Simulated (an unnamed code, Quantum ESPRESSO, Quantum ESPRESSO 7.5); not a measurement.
**blue phosphorene, 3×3 cell, one P replaced by O: simulated STM images**

Wanted: constant-height and constant-current maps of blue phosphorene, 3×3 cell, one P replaced by O.

Method: plane-wave DFT, LDA, GBRV ultrasoft pseudopotentials (geometry and cross-check by the unnamed code with PAW datasets; geometry under PBE), in Quantum ESPRESSO 7.5.

## 1. Starting point

The cell holds 18 atoms: 17 P and 1 O. Its edges and angles: a = 9.840 Å, b = 9.840 Å, c = 16.240 Å, α = 90.0°, β = 90.0°, γ = 120.0°. It derives from P. Vacuum lies along c.

## 2. Geometry from the unnamed code

The geometry comes first, from a plane-wave PAW code, so that the later runs on this slab share one structure.

File input.yaml:

```yaml
crystal:
  lattice:
    - [9.84, 0.0, 0.0]
    - [-4.92, 8.5216899732, 0.0]
    - [0.0, 0.0, 16.24]
  atoms:
    - { symbol: P, position: [0.2222222222, 0.1111111111, 0.4618226601] }
    - { symbol: P, position: [0.2222222222, 0.4444444444, 0.4618226601] }
    - { symbol: P, position: [0.2222222222, 0.7777777778, 0.4618226601] }
    - { symbol: P, position: [0.5555555556, 0.1111111111, 0.4618226601] }
    - { symbol: P, position: [0.5555555556, 0.4444444444, 0.4618226601] }
    - { symbol: P, position: [0.5555555556, 0.7777777778, 0.4618226601] }
    - { symbol: P, position: [0.8888888889, 0.1111111111, 0.4618226601] }
    - { symbol: P, position: [0.8888888889, 0.4444444444, 0.4618226601] }
    - { symbol: P, position: [0.8888888889, 0.7777777778, 0.4618226601] }
    - { symbol: O, position: [0.1111111111, 0.2222222222, 0.5381773399], spin: 1.0 }
    - { symbol: P, position: [0.1111111111, 0.5555555556, 0.5381773399] }
    - { symbol: P, position: [0.1111111111, 0.8888888889, 0.5381773399] }
    - { symbol: P, position: [0.4444444444, 0.2222222222, 0.5381773399] }
    - { symbol: P, position: [0.4444444444, 0.5555555556, 0.5381773399] }
    - { symbol: P, position: [0.4444444444, 0.8888888889, 0.5381773399] }
    - { symbol: P, position: [0.7777777778, 0.2222222222, 0.5381773399] }
    - { symbol: P, position: [0.7777777778, 0.5555555556, 0.5381773399] }
    - { symbol: P, position: [0.7777777778, 0.8888888889, 0.5381773399] }
magnetization:
  spin_polarized: true
kpoints:
  mp_grid: { grid: [3, 3, 1] }
hamiltonian:
  xc: pbe
scf:
  occupations: { method: fermi_dirac, width: 0.05 }
  convergence: { dr2_threshold: 1.0e-08 }
relax:
  f_tol: 0.02
output:
  write_potential: true
  write_density: true
  volumetric_format: npy
```

Started as:

```console
$ dft run input.yaml --threads 4 --pin off --max-ram 8192MiB --backend cpu --events-out ev --progress --plain --runs-dir out
```

Numbers of over 12 decimals in the logs are rounded to 6 here.

Log:

```text
Engine: dft, aarch64-unknown-linux-gnu
Pseudopotentials: kind: paw
Pseudopotential: P, paw, valence charge 5, recommended cutoff 420 eV (normal), P.paw
Pseudopotential: O, paw, valence charge 6, recommended cutoff 420 eV (normal), O.paw
Functional definition: PBE
  parameter kappa = 0.804
  parameter beta = 0.066725
  exchange = pbe_x(kappa = kappa, mu = beta*pi^2/3)
  correlation = pbe_c(beta = beta)
Crystal: 18 atoms, lattice volume = 1361.780 Å³
Basis set: ecut = 420 eV, 26719 PW (Γ), exchange–correlation on 144×144×240 points (8 copies of the dense FFT grid, shifted against one another)
Bands: 64, of which v1, the nominal top of the filled ones, is band 46 counted from 1 (45 counted from 0)
Symmetry: 6 space group operations
Space group: P3m1 (ITA 156), of the structure as read, at distance tolerance 1.1e-4 Å
Magnetic group: BNS 156.49 (UNI 1279), of the structure as read, at distance tolerance 1.1e-4 Å
k-points: 3 of 9 (time reversal used)
Non-local potential: P, projectors of the file, l = 0: 2, l = 1: 2, l = 2: 2
Non-local potential: O, projectors of the file, l = 0: 2, l = 1: 2, l = 2: 1
PAW form: soft (Blöchl's): semilocal exchange-correlation on the pseudo side does not see the compensation charge
PAW one-centre angular grid: P, 110 points (default); XC on 64 Gauss nodes
PAW one-centre angular grid: O, 110 points (default); XC on 64 Gauss nodes
Initial density: superposition of atomic densities (neutral atoms: chi_scale 0, normalization atom)
Starting moments: Σ|m| = 1 μB on 1 of 18 sites
Initial wavefunctions: pseudopotential atomic-orbital guess
Functional: x = pbe(κ = 0.804, μ = 0.219515), c = pbe(β = 0.066725)
SCF iter   1: F=—  HF=-13411.678769 eV  |F-HF|=—  |Δ(HF+E_count)|=         —  Δρ=1.72e-2 (↑1.01e-2 ↓1.72e-2)  dr2=9.72e0  dr2_m=4.05e-1  M=0.485 μB ∫|m|=0.542 μB  β_m=0.30  ethr=3.10e-3  ⟨swp⟩=8.7  Hψ=2155  notcnv=0  defer=12
preconditioner: auto → Resta (q_TF=auto, 1.738 Å⁻¹)  ε∞=2.2  [insulator: Δε(μ)=0.208 eV  Ē_g=8.610 eV  σ=0.050 eV  W_gap=0.73  n_scr=134 (ndim 8)  ℏωp=9.5 eV  f_vac=0.645  D(μ)=2.96/eV (n_scr^D=2)  ε∞_Penn≈2.2  vacuum switching on, ρ_ref=5.4e-3 e/Å³]
spin=Collinear: Resta preconditioning applied to the charge; magnetization (m = ρ↑ − ρ↓) channel mixes plain (no charge-response kernel on spin).
SCF iter   2: F=—  HF=-13410.649535 eV  |F-HF|=—  |Δ(HF+E_count)|=    1.03e0  Δρ=1.12e-2 (↑1.12e-2 ↓7.98e-3)  dr2=4.25e0  dr2_m=9.90e-2  M=0.551 μB ∫|m|=0.665 μB  β_m=0.30  ethr=3.10e-3  ⟨swp⟩=3.5  Hψ=829  notcnv=0  defer=36
SCF iter   3: F=—  HF=-13410.316823 eV  |F-HF|=—  |Δ(HF+E_count)|=   3.33e-1  Δρ=7.59e-3 (↑5.20e-3 ↓7.59e-3)  dr2=1.69e0  dr2_m=1.12e-1  M=0.512 μB ∫|m|=0.571 μB  β_m=0.30  ethr=3.10e-3  ⟨swp⟩=3.0  Hψ=751  notcnv=0  defer=36
SCF iter   4: F=—  HF=-13410.053589 eV  |F-HF|=—  |Δ(HF+E_count)|=   2.63e-1  Δρ=3.37e-3 (↑3.37e-3 ↓1.14e-3)  dr2=1.40e-1  dr2_m=4.71e-2  M=0.529 μB ∫|m|=0.593 μB  β_m=0.30  ethr=1.86e-3  ⟨swp⟩=2.3  Hψ=615  notcnv=0  defer=36
SCF iter   5: F=—  HF=-13410.052264 eV  |F-HF|=—  |Δ(HF+E_count)|=   1.33e-3  Δρ=2.13e-3 (↑1.44e-3 ↓2.13e-3)  dr2=1.78e-2  dr2_m=3.81e-2  M=0.512 μB ∫|m|=0.566 μB  β_m=0.30  ethr=1.54e-4  ⟨swp⟩=2.8  Hψ=748  notcnv=0  defer=36
SCF iter   6: F=—  HF=-13410.060274 eV  |F-HF|=—  |Δ(HF+E_count)|=   8.01e-3  Δρ=1.55e-3 (↑1.55e-3 ↓1.28e-3)  dr2=2.30e-3  dr2_m=2.45e-2  M=0.507 μB ∫|m|=0.557 μB  β_m=0.30  ethr=1.95e-5  ⟨swp⟩=2.0  Hψ=537  notcnv=0  defer=36
SCF iter   7: F=—  HF=-13410.066233 eV  |F-HF|=—  |Δ(HF+E_count)|=   5.96e-3  Δρ=1.21e-3 (↑1.17e-3 ↓1.21e-3)  dr2=1.89e-4  dr2_m=1.75e-2  M=0.498 μB ∫|m|=0.545 μB  β_m=0.30  ethr=2.53e-6  ⟨swp⟩=2.2  Hψ=587  notcnv=0  defer=36
SCF iter   8: F=—  HF=-13410.070192 eV  |F-HF|=—  |Δ(HF+E_count)|=   3.96e-3  Δρ=1.03e-3 (↑9.69e-4 ↓1.03e-3)  dr2=1.22e-4  dr2_m=1.24e-2  M=0.491 μB ∫|m|=0.536 μB  β_m=0.30  ethr=2.08e-7  ⟨swp⟩=2.8  Hψ=677  notcnv=0  defer=36
SCF iter   9: F=—  HF=-13410.072889 eV  |F-HF|=—  |Δ(HF+E_count)|=   2.70e-3  Δρ=8.53e-4 (↑8.53e-4 ↓8.28e-4)  dr2=1.30e-5  dr2_m=8.82e-3  M=0.485 μB ∫|m|=0.527 μB  β_m=0.30  ethr=1.34e-7  ⟨swp⟩=2.5  Hψ=693  notcnv=0  defer=36
Mixer restart at iter 9: flushing history
spin-set hold released at iteration 9 (site moments contracting): the magnetisation degrees of freedom join the quasi-Newton model from the next iteration; the mixer history was flushed
SCF iter  10: F=—  HF=-13410.074792 eV  |F-HF|=—  |Δ(HF+E_count)|=   1.90e-3  Δρ=7.35e-4 (↑6.99e-4 ↓7.35e-4)  dr2=4.54e-5  dr2_m=6.41e-3  M=0.479 μB ∫|m|=0.519 μB  β_m=0.40  ethr=1.43e-8  ⟨swp⟩=3.2  Hψ=897  notcnv=0  defer=36
SCF iter  11: F=—  HF=-13410.079810 eV  |F-HF|=—  |Δ(HF+E_count)|=   5.02e-3  Δρ=6.32e-4 (↑6.32e-4 ↓4.60e-5)  dr2=8.14e-3  dr2_m=1.13e-3  M=0.456 μB ∫|m|=0.491 μB  β_m=0.40  ethr=1.43e-8  ⟨swp⟩=4.8  Hψ=1170  notcnv=0  defer=36
SCF iter  12: F=—  HF=-13410.079788 eV  |F-HF|=—  |Δ(HF+E_count)|=   2.20e-5  Δρ=9.68e-5 (↑9.06e-5 ↓9.68e-5)  dr2=4.17e-6  dr2_m=1.07e-4  M=0.433 μB ∫|m|=0.466 μB  β_m=0.70  ethr=1.43e-8  ⟨swp⟩=4.2  Hψ=981  notcnv=0  defer=36
SCF iter  13: F=—  HF=-13410.079792 eV  |F-HF|=—  |Δ(HF+E_count)|=   4.18e-6  Δρ=5.51e-5 (↑4.91e-5 ↓5.51e-5)  dr2=3.93e-6  dr2_m=3.34e-5  M=0.426 μB ∫|m|=0.457 μB  β_m=0.85  ethr=4.58e-9  ⟨swp⟩=3.0  Hψ=921  notcnv=0  defer=36
SCF iter  14: F=—  HF=-13410.079835 eV  |F-HF|=—  |Δ(HF+E_count)|=   4.31e-5  Δρ=2.01e-5 (↑1.80e-5 ↓2.01e-5)  dr2=4.22e-6  dr2_m=4.37e-6  M=0.415 μB ∫|m|=0.444 μB  β_m=0.93  ethr=4.32e-9  ⟨swp⟩=3.0  Hψ=887  notcnv=0  defer=36
SCF iter  15: F=—  HF=-13410.079846 eV  |F-HF|=—  |Δ(HF+E_count)|=   1.08e-5  Δρ=1.51e-5 (↑1.51e-5 ↓1.26e-5)  dr2=1.62e-5  dr2_m=1.75e-6  M=0.410 μB ∫|m|=0.439 μB  β_m=0.80  ethr=4.32e-9  ⟨swp⟩=2.5  Hψ=626  notcnv=0  defer=36
SCF iter  16: F=—  HF=-13410.079849 eV  |F-HF|=—  |Δ(HF+E_count)|=   2.70e-6  Δρ=4.98e-6 (↑4.78e-6 ↓4.98e-6)  dr2=1.46e-6  dr2_m=2.16e-7  M=0.404 μB ∫|m|=0.432 μB  β_m=0.76  ethr=4.32e-9  ⟨swp⟩=3.0  Hψ=678  notcnv=0  defer=36
SCF iter  17: F=—  HF=-13410.079849 eV  |F-HF|=—  |Δ(HF+E_count)|=   4.38e-7  Δρ=2.98e-6 (↑2.78e-6 ↓2.98e-6)  dr2=5.80e-7  dr2_m=7.21e-8  M=0.403 μB ∫|m|=0.430 μB  β_m=0.70  ethr=1.60e-9  ⟨swp⟩=2.3  Hψ=642  notcnv=0  defer=36
SCF iter  18: F=—  HF=-13410.079849 eV  |F-HF|=—  |Δ(HF+E_count)|=   1.30e-7  Δρ=1.33e-6 (↑1.24e-6 ↓1.33e-6)  dr2=3.70e-8  dr2_m=1.72e-8  M=0.402 μB ∫|m|=0.429 μB  β_m=0.76  ethr=6.37e-10  ⟨swp⟩=2.0  Hψ=619  notcnv=0  defer=36
[...]
iter 11 did not close the SCF: its close was put off for a magnetic moment that had not settled (scf_convergence_deferred on its scf_iter line)
SCF iter  11: F=-13411.135946 eV  HF=-13411.135946 eV  |F-HF|=5.09e-10  |Δ(HF+E_count)|=   7.63e-9  Δρ=2.72e-7 (↑2.72e-7 ↓2.26e-7)  dr2=2.07e-9  dr2_m=6.88e-10  M=-0.002 μB ∫|m|=0.002 μB  β_m=0.79  ethr=1.45e-12  ⟨swp⟩=6.2  Hψ=2462  notcnv=0
iter 12 did not close the SCF: its close was put off for a magnetic moment that had not settled (scf_convergence_deferred on its scf_iter line)
SCF iter  12: F=-13411.135946 eV  HF=-13411.135946 eV  |F-HF|=9.11e-10  |Δ(HF+E_count)|=   7.44e-9  Δρ=2.65e-7 (↑2.28e-7 ↓2.65e-7)  dr2=2.01e-9  dr2_m=4.64e-10  M=-0.002 μB ∫|m|=0.002 μB  β_m=0.70  ethr=1.45e-12  ⟨swp⟩=6.0  Hψ=2488  notcnv=0
iter 13 did not close the SCF: its close was put off for a magnetic moment that had not settled (scf_convergence_deferred on its scf_iter line)
SCF iter  13: F=-13411.135946 eV  HF=-13411.135946 eV  |F-HF|=1.22e-9  |Δ(HF+E_count)|=   7.86e-9  Δρ=2.74e-7 (↑2.74e-7 ↓1.78e-7)  dr2=1.88e-9  dr2_m=3.04e-10  M=-0.001 μB ∫|m|=0.001 μB  β_m=0.64  ethr=1.45e-12  ⟨swp⟩=6.2  Hψ=2513  notcnv=0
iter 14 did not close the SCF: its close was put off for a magnetic moment that had not settled (scf_convergence_deferred on its scf_iter line)
SCF iter  14: F=-13411.135946 eV  HF=-13411.135946 eV  |F-HF|=8.00e-11  |Δ(HF+E_count)|=   3.37e-9  Δρ=1.43e-7 (↑1.15e-7 ↓1.43e-7)  dr2=2.31e-10  dr2_m=1.89e-10  M=-0.001 μB ∫|m|=0.001 μB  β_m=0.73  ethr=1.45e-12  ⟨swp⟩=6.0  Hψ=2475  notcnv=0
SCF iter  15: F=-13411.135946 eV  HF=-13411.135946 eV  |F-HF|=3.27e-11  |Δ(HF+E_count)|=   2.82e-9  Δρ=5.55e-8 (↑5.17e-8 ↓5.55e-8)  dr2=5.30e-11  dr2_m=3.08e-11  M=-0.000 μB ∫|m|=0.000 μB  ethr=1.00e-12  ⟨swp⟩=6.2  Hψ=2484  notcnv=0
the starting moments were not kept: the SCF closed with an absolute magnetisation of 2.7e-4 μB, where they sum to 1 μB in size (1 site). That is at most 0.1 of that sum. Measured as dr2_m measures the in/out step, that magnetisation stands 3.4e-9 eV from none, at or under the dr2_threshold of 1.0e-8 eV: it is no larger than a step whose dr2_m would equal this threshold.
SCF 7 converged in 15 iterations: F = -13411.135946 eV  dr2 = 5.30e-11
relax step   7: F+E_penalty+E_count = -13411.13594591 eV  Δ(F+E_penalty+E_count) = -2.645e-4 eV  max|allowed force component| = 6.330e-3 eV/Å  Δτ_max = 0.0071 Å  (15 SCF iters, accepted)
NSCF: frozen V_eff on 3 k-points
the band table was solved once a step of the walk had ended and its energy, with any forces and stress, was formed, with the checks that follow a solve (2520 applications of the Hamiltonian). They found nothing against the state; the energy, forces and stress were not computed again (output.eigenvalues in the input reference)
WARN: The input density's exchange-correlation potential varies sharply where the density is thin. Do not read a vacuum level from v_tot or v_xc, or from such a field of the output density. On a cell that repeats whose density bears no net charge and no dipole along the vacuum's axis use v_es (v_loc + v_h of the components); under efield.dipole_correction with no amplitude use v_es + v_field, which holds any external [...]
SCF converged after 15 iterations
Magnetization: -0.0003 μB (45.4999 up, 45.5001 down)
Absolute magnetization: 0.0003 μB (∫|ρ↑−ρ↓|, with the PAW one-centre terms)
Spin contamination: 0.0000 ħ² per cell (⟨S²⟩ above its minimum at these occupations)
Per-site moments (μB) at R_I (Å): [(-1.5837695469396063e-5, 0.813402), (-1.583769546942023e-5, 0.813402), (-6.762838082943707e-6, 0.930906), (-6.762838082915579e-6, 0.930906), (-9.001059805009716e-7, 0.932900), (-6.76283808293748e-6, 0.930906), (-1.5837695469403093e-5, 0.813402), (-9.001059805019791e-7, 0.932900), (-9.00105980524253e-7, 0.932900), (-1.3112923092555093e-5, 0.813402), (-1.5896608185870563e-6, 0.932435), (-1.5896608185757691e-6, 0.932435), (-1.5896608185079718e-6, 0.932435), (-1.5896608185798813e-6, 0.932435), (1.0414467897896149e-7, 0.930906), (-1.5896608185591772e-6, 0.932435), (-3.066403180514647e-7, 0.933743), (-1.5896608185842928e-6, 0.932435)]
Free energy (F): -13411.135946 eV
Harris-Foulkes:  -13411.135946 eV  (|F-HF|=3.27e-11)
Internal energy: -13411.090666 eV  (E = F + TS)
E sigma→0 (E₀):  -13411.113306 eV
Entropy (-TS):   -0.045280 eV (-2.516 meV/atom)
Fermi energy:    -2.163229 eV
--- Per-component energies (eV) ---
  E_band       = -779.123901
  E_kinetic    = 1343.350364
  E_local      = -17757.516714  (includes V_loc(G=0)·N_el)
  E_nonlocal   = 623.689109
  E_hartree    = 8140.777091
  E_xc         = -1104.930846
  E_vxc        = -1107.940393  (∫ρ·V_xc dr)
  E_paw        = -9835.196920  (= ΣΔE_a)
  E_vpaw       = -162.262800  (= ΣTr[D̂ρ^β])
  E_aug_tail   = 0.002362  (compensation charges beyond the density's cutoff)
  E_ewald      = 5178.734889
  E_smearing   = -0.045280  (= −TS)
  E_closure    = -0.000000  (closes the sum)
  Σ components = -13411.135946   (vs F -13411.135946, Δ=0.00e0)
--- Forces (eV/Å), atoms counted from 1 ---
  atom   1  P      0.00106050    -0.00061228     0.00265242
  atom   2  P     -0.00000000     0.00122457     0.00265242
  atom   3  P      0.00098777     0.00057029     0.00516253
  atom   4  P      0.00000000    -0.00114057     0.00516253
  atom   5  P     -0.00057298    -0.00033081     0.00211547
  atom   6  P     -0.00098777     0.00057029     0.00516253
  atom   7  P     -0.00106050    -0.00061228     0.00265242
  atom   8  P      0.00057298    -0.00033081     0.00211547
  atom   9  P      0.00000000     0.00066162     0.00211547
  atom  10  O      0.00000000     0.00000000     0.00053661
  atom  11  P     -0.00105353     0.00051914    -0.00391728
  atom  12  P     -0.00007717    -0.00117195    -0.00391728
  atom  13  P      0.00097635     0.00065281    -0.00391728
  atom  14  P      0.00105353     0.00051914    -0.00391728
  atom  15  P      0.00000000    -0.00000000    -0.00632964
  atom  16  P     -0.00097635     0.00065281    -0.00391728
  atom  17  P      0.00000000    -0.00000000    -0.00049416
  atom  18  P      0.00007717    -0.00117195    -0.00391728
  max |Σ_I F_I| component: 3.83e-7 eV/Å
--- Band table (eV; the first three rows and the last of 6) ---
  k-point 0 ↑: bands = [... 42 lower, -3.4022, -3.3021, -3.3021, -2.8170, -1.1361, -1.1361, -1.0644, -1.0644, ... 14 higher]
  k-point 1 ↑: bands = [... 42 lower, -3.2920, -3.1425, -3.1401, -2.1800, -1.0453, -0.5898, -0.4006, -0.3497, ... 14 higher]
  k-point 2 ↑: bands = [... 42 lower, -3.2345, -3.1963, -3.1806, -1.4472, -1.1150, -0.3024, 0.0863, 0.1762, ... 14 higher]
  k-point 2 ↓: bands = [... 42 lower, -3.2346, -3.1963, -3.1806, -1.4473, -1.1150, -0.3025, 0.0863, 0.1762, ... 14 higher]
--- Relaxed structure (7 steps of the walk, 7 accepted, 0 SCFs on fresh bases) ---
  F+E_penalty+E_count = -13411.13594591 eV   max|allowed force component| = 6.330e-3 eV/Å
  atoms:
    - { symbol: P, position: [0.220446, 0.112888, 0.459546] }
    - { symbol: P, position: [0.220446, 0.440891, 0.459546] }
    - { symbol: P, position: [0.226653, 0.779993, 0.467084] }
    - { symbol: P, position: [0.553340, 0.106680, 0.467084] }
    - { symbol: P, position: [0.557033, 0.445183, 0.464269] }
    - { symbol: P, position: [0.553340, 0.779993, 0.467084] }
    - { symbol: P, position: [0.892442, 0.112888, 0.459546] }
    - { symbol: P, position: [0.888150, 0.445183, 0.464269] }
    - { symbol: P, position: [0.888150, 0.776300, 0.464269] }
    - { symbol: O, position: [0.111111, 0.222222, 0.499259] }
    - { symbol: P, position: [0.110606, 0.547477, 0.540018] }
    - { symbol: P, position: [0.110606, 0.896462, 0.540018] }
    - { symbol: P, position: [0.436871, 0.222727, 0.540018] }
    - { symbol: P, position: [0.436871, 0.547477, 0.540018] }
    - { symbol: P, position: [0.444444, 0.888889, 0.546140] }
    - { symbol: P, position: [0.785856, 0.222727, 0.540018] }
    - { symbol: P, position: [0.777778, 0.555556, 0.541800] }
    - { symbol: P, position: [0.785856, 0.896462, 0.540018] }
```

Wall time 2.8 min (4 threads of Arm Neoverse V2, shared host); peak memory 2.2 GiB.

Step by step:

```tsv
step	energy less that of the first step (eV)	largest force component (eV/Å)
1	0.0000	2.9541
2	-0.7033	1.7644
3	-0.9906	0.1812
4	-1.0302	0.1101
5	-1.0549	0.0298
6	-1.0558	0.0258
7	-1.0561	0.0063
```

Forces are held to the 6 operations that the run works with; a distortion that breaks them can't arise in this run.

The atoms that moved most (Å):

```tsv
atom	dx	dy	dz	length
O10	0.000	0.000	-0.632	0.632
P15	0.000	0.000	0.129	0.129
P3	0.033	0.019	0.085	0.093
P4	0.000	-0.038	0.085	0.093
P6	-0.033	0.019	0.085	0.093
P12	-0.042	0.065	0.030	0.083
P16	0.077	0.004	0.030	0.083
P14	-0.035	-0.069	0.030	0.083
```

The relaxation lowers the energy by 59 meV an atom.

This step gave:

```
free energy             : -13411.1359 eV
energy at zero smearing : -13411.1133 eV
smearing term TS        : 0.04528 eV
Fermi energy            : -2.163 eV
symmetry operations     : 6
```

(Continued in part 2 of 5.)

[Logs are printed without paths, hosts, clocks, repeated set-up lines and the standing remarks that a program may print on its own settings, such as how far it seeks lower states.]

[Hosts, paths, dates, database ids (printed as entryN), source tags and the programs' standing remarks are cut or masked in the printed files.]

[Maps of the electrostatic potential energy from the unnamed code leave out the sawtooth potential of an applied field or a dipole correction, so their vacuum need not be flat; planar profiles and work functions include it.]
